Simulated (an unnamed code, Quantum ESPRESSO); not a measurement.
# 1T-MgF2, 1 layer: biaxial strain by an ASE script, part 2 of 2

Aim: band edges, gap and stiffness of 1T-MgF2, 1 layer under biaxial strain.

Quantum ESPRESSO 7.5; plane-wave DFT, PBE, GBRV ultrasoft pseudopotentials; geometry by the unnamed code with PAW datasets.

So far: Starting point; Geometry from the unnamed code.

## (3) Running the series

Under ESM bc1 levels count from the vacuum, or from the mean of the two vacuum levels where the sheet has a dipole, so band edges at unlike strains can be compared.

Level of this step: plane-wave DFT, PBE, GBRV ultrasoft pseudopotentials (Quantum ESPRESSO 7.5).

run.py reads:

```python
import json
import numpy as np
from ase import Atoms
from ase.calculators.espresso import Espresso, EspressoProfile

profile = EspressoProfile(command='mpirun -n 2 pw.x -nk 2', pseudo_dir='../pseudo')
pseudopotentials = {'F': 'f_pbe_v1.4.uspp.F.UPF', 'Mg': 'mg_pbe_v1.4.uspp.F.UPF'}
system = {'ecutwfc': 40, 'ecutrho': 200, 'occupations': 'smearing', 'smearing': 'fd', 'degauss': 0.002}


def calculator(name, kpts, **extra):
    data = dict(control=dict(tprnfor=True, verbosity='high', disk_io='none'),
                system=system | extra,
                electrons=dict(conv_thr=1e-09, mixing_beta=0.4, mixing_mode='plain',
                               electron_maxstep=100))
    return Espresso(profile=profile, directory=name, pseudopotentials=pseudopotentials, kpts=kpts, input_data=data)


def centre(atoms):
    z = atoms.positions[:, 2]
    atoms.positions[:, 2] -= (z.max() + z.min()) / 2  # ESM wants the slab about z = 0
    return atoms

sheet = Atoms(
    ['F', 'Mg', 'F'],
    scaled_positions=[
        [0.6666666667, 0.3333333333, 0.4438516188],
        [0.0000000000, 0.0000000000, 0.4999999984],
        [0.3333333333, 0.6666666667, 0.5561483829]],
    cell=[
        [3.109099683133, 0.000000000000, 0.000000000000],
        [-1.554549841567, 2.692559308491, 0.000000000000],
        [0.000000000000, 0.000000000000, 16.788854382000]],
    pbc=True)

rows = []
for strain in [-0.03, -0.015, 0.0, 0.015, 0.03]:
    atoms = sheet.copy()
    atoms.set_cell(sheet.cell.array * [[1 + strain], [1 + strain], [1]], scale_atoms=True)
    atoms = centre(atoms)
    atoms.calc = calculator(f's{strain:+.3f}', (12, 12, 1), assume_isolated='esm', esm_bc='bc1', nbnd=16)
    energy = atoms.get_potential_energy()
    levels = np.array([atoms.calc.get_eigenvalues(kpt=i) for i in range(len(atoms.calc.get_ibz_k_points()))])
    top, bottom = levels[:, 11].max(), levels[:, 12].min()
    direct = (levels[:, 12] - levels[:, 11]).min()
    rows.append([strain, energy, top, bottom, direct])
    print(f'strain {strain:+.3f}: E = {energy:.5f} eV, valence top {top:.3f}, conduction bottom {bottom:.3f}, '
          f'gap {bottom - top:.3f}, least direct gap {direct:.3f} eV')

x, energy, top, bottom, direct = np.array(rows).T
area = np.linalg.norm(np.cross(*sheet.cell[:2]))
stiffness = np.polyfit(x, energy, 2)[0] / area * 16.0218  # C11 + C12, heights clamped
print(f'valence and conduction edges move by {np.polyfit(x, top, 1)[0]:.2f} and {np.polyfit(x, bottom, 1)[0]:.2f} eV per unit biaxial strain')
print(f'C11 + C12 with clamped heights: {stiffness:.1f} N/m')
json.dump(dict(rows=rows, stiffness=stiffness), open('result.json', 'w'))
```

Started as:

```
> OMP_NUM_THREADS=1 python run.py
```

Output:

```text
strain -0.030: E = -3033.94914 eV, valence top -9.907, conduction bottom -2.045, gap 7.862, least direct gap 8.132 eV
strain -0.015: E = -3033.99277 eV, valence top -9.834, conduction bottom -2.192, gap 7.642, least direct gap 7.896 eV
strain +0.000: E = -3034.00831 eV, valence top -9.761, conduction bottom -2.336, gap 7.424, least direct gap 7.666 eV
strain +0.015: E = -3033.99868 eV, valence top -9.688, conduction bottom -2.476, gap 7.212, least direct gap 7.440 eV
strain +0.030: E = -3033.96652 eV, valence top -9.615, conduction bottom -2.612, gap 7.003, least direct gap 7.220 eV
valence and conduction edges move by 4.87 and -9.45 eV per unit biaxial strain
C11 + C12 with clamped heights: 107.4 N/m
```

The input that ASE wrote for the first run, and its log:

```
&CONTROL
   verbosity        = 'high'
   tprnfor          = .true.
   disk_io          = 'none'
   pseudo_dir       = '../pseudo'
/
&SYSTEM
   nbnd             = 16
   ecutwfc          = 40
   ecutrho          = 200
   occupations      = 'smearing'
   degauss          = 0.002
   smearing         = 'fd'
   assume_isolated  = 'esm'
   esm_bc           = 'bc1'
   ntyp             = 2
   nat              = 3
   ibrav            = 0
/
&ELECTRONS
   electron_maxstep = 100
   conv_thr         = 1e-09
   mixing_mode      = 'plain'
   mixing_beta      = 0.4
/
&IONS
/
&CELL
/
&FCP
/
&RISM
/
ATOMIC_SPECIES
F 18.998403163 f_pbe_v1.4.uspp.F.UPF
Mg 24.305 mg_pbe_v1.4.uspp.F.UPF

K_POINTS automatic
12 12 1  0 0 0

CELL_PARAMETERS angstrom
3.01582669263901 0.00000000000000 0.00000000000000
-1.50791334631999 2.61178252923627 0.00000000000000
0.00000000000000 0.00000000000000 16.78885438200000

ATOMIC_POSITIONS angstrom
F 1.5079133465 0.8705941763 -0.9426670100  
Mg 0.0000000000 0.0000000000 -0.0000000411  
F -0.0000000002 1.7411883529 0.9426670100
```

```text
Program PWSCF v.7.5 starts
[citation notice left out]

     Parallel version (MPI & OpenMP), running on       2 processor cores
     Number of MPI processes:                 2
     Threads/MPI process:                     1

     MPI processes distributed on     1 nodes
[... 1 line left out ...]

Warning: card &CELL ignored
Warning: card &FCP ignored
Warning: card &RISM ignored

     Current dimensions of program PWSCF are:
     Max number of different atomic species (ntypx) = 10
     Max number of k-points (npk) =  40000
     Max angular momentum in pseudopotentials (lmaxx) =  4
     Message from routine setup:
     using ibrav=0 with symmetry is DISCOURAGED, use correct ibrav instead

     K-points division:     npool     =       2
     Subspace diagonalization in iterative solution of the eigenvalue problem:
     a serial algorithm will be used

     G-vector sticks info
     --------------------
     sticks:   dense  smooth     PW     G-vecs:    dense   smooth      PW
     Sum         439     361    109                42545    30535    5315

     Using Slab Decomposition

     bravais-lattice index     =            0
     lattice parameter (alat)  =       5.6991  a.u.
     unit-cell volume          =     892.4031 (a.u.)^3
     number of atoms/cell      =            3
     number of atomic types    =            2
     number of electrons       =        24.00
     number of Kohn-Sham states=           16
     kinetic-energy cutoff     =      40.0000  Ry
     charge density cutoff     =     200.0000  Ry
     scf convergence threshold =      1.0E-09
     mixing beta               =       0.4000
     number of iterations used =            8  plain     mixing
     Exchange-correlation=  SLA  PW   PBX  PBC
                           (   1   4   3   4   0   0   0)

     Effective Screening Medium Method
     =================================
     Boundary Conditions: Vacuum-Slab-Vacuum
     total charge in unit cell        =   0.0000
     grid points for fit at edges     =        4

[... 10 lines left out ...]
     PseudoPot. # 1 for F  read from file:
     ../pseudo/f_pbe_v1.4.uspp.F.UPF
     Pseudo is Ultrasoft, Zval =  7.0
     Generated by new atomic code, or converted to UPF format
     Using radial grid of  799 points,  4 beta functions with:
                l(1) =   0
                l(2) =   0
                l(3) =   1
                l(4) =   1
     Q(r) pseudized with  8 coefficients,  rinner =    0.950   0.950   0.950

     PseudoPot. # 2 for Mg read from file:
     ../pseudo/mg_pbe_v1.4.uspp.F.UPF
     Pseudo is Ultrasoft, Zval = 10.0
     Generated by new atomic code, or converted to UPF format
     Using radial grid of  821 points,  7 beta functions with:
                l(1) =   0
                l(2) =   0
                l(3) =   0
                l(4) =   1
                l(5) =   1
                l(6) =   2
                l(7) =   2
[... 490 lines left out ...]

[... 1 line left out ...]

     End of self-consistent calculation

          k = 0.0000 0.0000 0.0000 (  3795 PWs)   bands (ev):

   -80.4195 -47.2128 -47.1760 -47.1760 -30.2490 -29.3198 -12.0083 -10.9362
   -10.9362 -10.2584 -10.2584 -10.1766  -2.0448  -0.6925  -0.1960   0.9846

     occupation numbers
     1.0000   1.0000   1.0000   1.0000   1.0000   1.0000   1.0000   1.0000
     1.0000   1.0000   1.0000   1.0000   0.0000   0.0000   0.0000   0.0000

[... 108 lines left out ...]

     the Fermi energy is    -5.2709 ev

!    total energy              =    -222.99116820 Ry
     estimated scf accuracy    <          9.8E-10 Ry
     smearing contrib. (-TS)   =       0.00000000 Ry
     internal energy E=F+TS    =    -222.99116820 Ry

     The total energy is F=E-TS. E is the sum of the following terms:
     one-electron contribution =     328.75505259 Ry
     hartree contribution      =    -166.61514657 Ry
     xc contribution           =     -35.94118050 Ry
     ewald contribution        =    -349.18989372 Ry

     convergence has been achieved in  16 iterations

     Forces acting on atoms (cartesian axes, Ry/au):

     atom    1 type  1   force =     0.00000000    0.00000000   -0.01482089
     atom    2 type  2   force =    -0.00000000    0.00000000    0.00000000
     atom    3 type  1   force =     0.00000000   -0.00000000    0.01482089
     The non-local contrib.  to forces
     atom    1 type  1   force =    -0.00000000   -0.00000000    0.84939766
     atom    2 type  2   force =     0.00000000    0.00000000    0.00000000
     atom    3 type  1   force =     0.00000000    0.00000000   -0.84939766
     The ionic contribution  to forces
     atom    1 type  1   force =    -0.00000000    0.00000000  -45.22912193
     atom    2 type  2   force =    -0.00000000   -0.00000000   -0.00000117
     atom    3 type  1   force =     0.00000000   -0.00000000   45.22912310
     The local contribution  to forces
     atom    1 type  1   force =    -0.00000002    0.00000001   44.36496146
     atom    2 type  2   force =    -0.00000000   -0.00000000    0.00002142
     atom    3 type  1   force =     0.00000002   -0.00000001  -44.36495804
     The core correction contribution to forces
     atom    1 type  1   force =     0.00000000    0.00000000    0.00000000
     atom    2 type  2   force =     0.00000000    0.00000000    0.00000000
     atom    3 type  1   force =     0.00000000    0.00000000    0.00000000
     The Hubbard contrib.    to forces
     atom    1 type  1   force =     0.00000000    0.00000000    0.00000000
     atom    2 type  2   force =     0.00000000    0.00000000    0.00000000
     atom    3 type  1   force =     0.00000000    0.00000000    0.00000000
     The SCF correction term to forces
     atom    1 type  1   force =    -0.00000000    0.00000000   -0.00005577
     atom    2 type  2   force =     0.00000000    0.00000000   -0.00000000
     atom    3 type  1   force =     0.00000000   -0.00000000    0.00005577

     Total force =     0.020960     Total SCF correction =     0.000079
     Message from routine punch:
     Nothing written, as per user request (disk_io='none')

[... 1 line left out ...]

[... 1 line left out ...]

[... 1 line left out ...]

[... 3 lines left out ...]

[... 1 line left out ...]

[... 2 lines left out ...]

[... 1 line left out ...]

[... 1 line left out ...]

=------------------------------------------------------------------------------=
   JOB DONE.
=------------------------------------------------------------------------------=
```

This step gave:

- biaxial stiffness: 107.4 N/m

Band edge from the vacuum level against biaxial strain:

| biaxial strain (%) | valence top (eV) | conduction bottom (eV) |
| --- | --- | --- |
| -3.00 | -9.91 | -2.04 |
| -1.50 | -9.83 | -2.19 |
| 0.00 | -9.76 | -2.34 |
| 1.50 | -9.69 | -2.48 |
| 3.00 | -9.61 | -2.61 |

Gap against biaxial strain:

| biaxial strain (%) | on the mesh (eV) | least direct (eV) |
| --- | --- | --- |
| -3.00 | 7.86 | 8.13 |
| -1.50 | 7.64 | 7.90 |
| 0.00 | 7.42 | 7.67 |
| 1.50 | 7.21 | 7.44 |
| 3.00 | 7.00 | 7.22 |

Energy over the lowest against biaxial strain:

| biaxial strain (%) | energy over the lowest (meV) |
| --- | --- |
| -3.00 | 59.2 |
| -1.50 | 15.5 |
| 0.00 | 0 |
| 1.50 | 9.63 |
| 3.00 | 41.8 |

## (4) Running the series: PBE, SSSP efficiency

Level of this step: plane-wave DFT, PBE, SSSP efficiency pseudopotentials (Quantum ESPRESSO 7.5).

run.py is the input of step 3 with these lines changed:

```diff
@@ -6,4 +6,4 @@
 profile = EspressoProfile(command='mpirun -n 2 pw.x -nk 2', pseudo_dir='../pseudo')
-pseudopotentials = {'F': 'f_pbe_v1.4.uspp.F.UPF', 'Mg': 'mg_pbe_v1.4.uspp.F.UPF'}
-system = {'ecutwfc': 40, 'ecutrho': 200, 'occupations': 'smearing', 'smearing': 'fd', 'degauss': 0.002}
+pseudopotentials = {'F': 'f_pbe_v1.4.uspp.F.UPF', 'Mg': 'Mg.pbe-n-kjpaw_psl.0.3.0.UPF'}
+system = {'ecutwfc': 45, 'ecutrho': 360, 'occupations': 'smearing', 'smearing': 'fd', 'degauss': 0.002}
 
@@ -40,7 +40,7 @@
     atoms = centre(atoms)
-    atoms.calc = calculator(f's{strain:+.3f}', (12, 12, 1), assume_isolated='esm', esm_bc='bc1', nbnd=16)
+    atoms.calc = calculator(f's{strain:+.3f}', (12, 12, 1), assume_isolated='esm', esm_bc='bc1', nbnd=12)
     energy = atoms.get_potential_energy()
     levels = np.array([atoms.calc.get_eigenvalues(kpt=i) for i in range(len(atoms.calc.get_ibz_k_points()))])
-    top, bottom = levels[:, 11].max(), levels[:, 12].min()
-    direct = (levels[:, 12] - levels[:, 11]).min()
+    top, bottom = levels[:, 7].max(), levels[:, 8].min()
+    direct = (levels[:, 8] - levels[:, 7]).min()
     rows.append([strain, energy, top, bottom, direct])
```

Started as:

```
> OMP_NUM_THREADS=1 python run.py
```

Output:

```text
strain -0.030: E = -1786.26321 eV, valence top -9.902, conduction bottom -2.049, gap 7.854, least direct gap 8.122 eV
strain -0.015: E = -1786.30432 eV, valence top -9.829, conduction bottom -2.196, gap 7.633, least direct gap 7.887 eV
strain +0.000: E = -1786.31684 eV, valence top -9.757, conduction bottom -2.341, gap 7.416, least direct gap 7.656 eV
strain +0.015: E = -1786.30379 eV, valence top -9.684, conduction bottom -2.481, gap 7.203, least direct gap 7.431 eV
strain +0.030: E = -1786.26793 eV, valence top -9.612, conduction bottom -2.618, gap 6.994, least direct gap 7.210 eV
valence and conduction edges move by 4.84 and -9.49 eV per unit biaxial strain
C11 + C12 with clamped heights: 109.1 N/m
```

Read from the output:

```
biaxial stiffness : 109.1 N/m
```

The band edge from the vacuum level by biaxial strain:

| biaxial strain (%) | valence top (eV) | conduction bottom (eV) |
| --- | --- | --- |
| -3.00 | -9.90 | -2.05 |
| -1.50 | -9.83 | -2.20 |
| 0.00 | -9.76 | -2.34 |
| 1.50 | -9.68 | -2.48 |
| 3.00 | -9.61 | -2.62 |

The gap by biaxial strain:

| biaxial strain (%) | on the mesh (eV) | least direct (eV) |
| --- | --- | --- |
| -3.00 | 7.85 | 8.12 |
| -1.50 | 7.63 | 7.89 |
| 0.00 | 7.42 | 7.66 |
| 1.50 | 7.20 | 7.43 |
| 3.00 | 6.99 | 7.21 |

Table of energy over the lowest by biaxial strain:

| biaxial strain (%) | energy over the lowest (meV) |
| --- | --- |
| -3.00 | 53.6 |
| -1.50 | 12.5 |
| 0.00 | 0 |
| 1.50 | 13.1 |
| 3.00 | 48.9 |

## (5) By hand

Under equal strain ε in the plane, E = A (C11 + C12) ε². From the points at ±1.5 %: d²E/dε² = (15.54 + 9.63 − 2 × 0.00) meV / 0.015² = 112 eV, and 112/(2 × 8.371 Å²) × 16.02 = 107 N/m.

## (6) What came out

```yaml
c11_c12_heights_clamped_pbe_gbrv_ultrasoft: 107 N/m
gap_on_the_mesh_at_zero_strain_pbe_gbrv_ultrasoft: 7.42 eV
valence_top_below_the_vacuum_at_zero_strain_pbe_gbrv_ultrasoft: 9.76 eV
shift_of_the_valence_top_per_unit_biaxial_strain_pbe_gbrv_ultrasoft: 4.9 eV
shift_of_the_conduction_bottom_per_unit_biaxial_strain_pbe_gbrv_ultrasoft: -9.5 eV
c11_c12_heights_clamped_pbe_sssp_efficiency: 109 N/m
gap_on_the_mesh_at_zero_strain_pbe_sssp_efficiency: 7.42 eV
valence_top_below_the_vacuum_at_zero_strain_pbe_sssp_efficiency: 9.76 eV
shift_of_the_valence_top_per_unit_biaxial_strain_pbe_sssp_efficiency: 4.8 eV
shift_of_the_conduction_bottom_per_unit_biaxial_strain_pbe_sssp_efficiency: -9.5 eV
```

The sheet's biaxial stiffness comes to 107 N/m and its gap at zero strain to 7.42 eV (PBE, GBRV ultrasoft). From −3 % to +3 % the gap on the mesh goes from 7.86 to 7.00 eV; it is indirect at every strain. Heights are clamped under strain, which makes a sheet with several atomic planes too stiff. Semilocal gaps are too small.

[Logs are printed without paths, hosts, clocks, repeated set-up lines and the standing remarks that a program may print on its own settings, such as how far it seeks lower states.]

[Hosts, paths, dates, database ids (printed as entryN), source tags and the programs' standing remarks are cut or masked in the printed files.]

[Maps of the electrostatic potential energy from the unnamed code leave out the sawtooth potential of an applied field or a dipole correction, so their vacuum need not be flat; planar profiles and work functions include it.]
